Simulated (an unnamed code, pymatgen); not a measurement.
**From a powder pattern to the unit cell**

Radiation: Fe Kα (mean) X-rays, λ = 1.93735 Å. One phase. Its formula is Ni3RhC. Its calculated density is 9.27 g/cm³.

The pattern is calculated, not measured: kinematic powder X-ray diffraction, neutral independent atoms without anomalous dispersion, Lorentz-polarisation factor of an unpolarised beam without monochromator (pymatgen; isotropic B of 0.77 Å² (Rh), 1.01 Å² (Ni) and 1.68 Å² (C)). Listed are lines of intensity 2 or more between 10° and 90°.

| 2θ (°) | d (Å) | I |
| --- | --- | --- |
| 30.055 | 3.7360 | 3.8 |
| 43.022 | 2.6417 | 9.0 |
| 53.371 | 2.1570 | 100.0 |
| 62.473 | 1.8680 | 51.0 |
| 78.857 | 1.5252 | 2.9 |

**Task.** Index the lines, give the cell and say what the absences tell of the space group.

Take 1/d² = (2 sin θ/λ)² for each line. The values are whole multiples N of one number, 0.071647 Å⁻², so the metric is cubic with N = h² + k² + l².

| 2θ (°) | 1/d² (Å⁻²) | N | hkl | a = d√N (Å) |
| --- | --- | --- | --- | --- |
| 30.055 | 0.07165 | 1 | 100 | 3.7360 |
| 43.022 | 0.14329 | 2 | 110 | 3.7360 |
| 53.371 | 0.21494 | 3 | 111 | 3.7360 |
| 62.473 | 0.28659 | 4 | 200 | 3.7359 |
| 78.857 | 0.42988 | 6 | 211 | 3.7360 |

Cell: a = 3.7360 Å; volume 52.1 Å³.

In the true structure no condition holds for general hkl: the lattice is primitive. The space group sets no further condition on zones or rows. Absences alone leave P23, Pm-3, P432, P-43m and Pm-3m; intensities must choose among them. Among the listed lines only 100 and 111 break h+k+l=2n, so the primitive lattice rests on few lines.

Z = ρV/(1.6605 M) = 9.27 × 52.1/(1.6605 × 291.00) = 1.00, so Z = 1.

Structure used (Ni3RhC, Pm-3m (no. 221)):

| site | atom | x | y | z |
| --- | --- | --- | --- | --- |
| 1b | Rh | 1/2 | 1/2 | 1/2 |
| 3d | Ni | 0 | 0 | 1/2 |
| 1a | C | 0 | 0 | 0 |

The structure is made up (other elements in a known structure type) and was relaxed with DFT (PBEsol) in that symmetry; it need not be stable.

What the underlying runs cost (Ni3RhC), all on 4 threads of Intel Xeon Platinum 8488C (Sapphire Rapids), shared host:

| program | run | level | atoms | k-mesh | cutoff | wall time |
| --- | --- | --- | --- | --- | --- | --- |
| pymatgen | X-ray powder pattern | – | – | – | – | 1.2 s |
| unnamed code | cell relaxation | PBEsol, spin-polarised | 5 | 8×8×8 | 420 eV | 23 s |

[A formula made up here can match a known compound.]
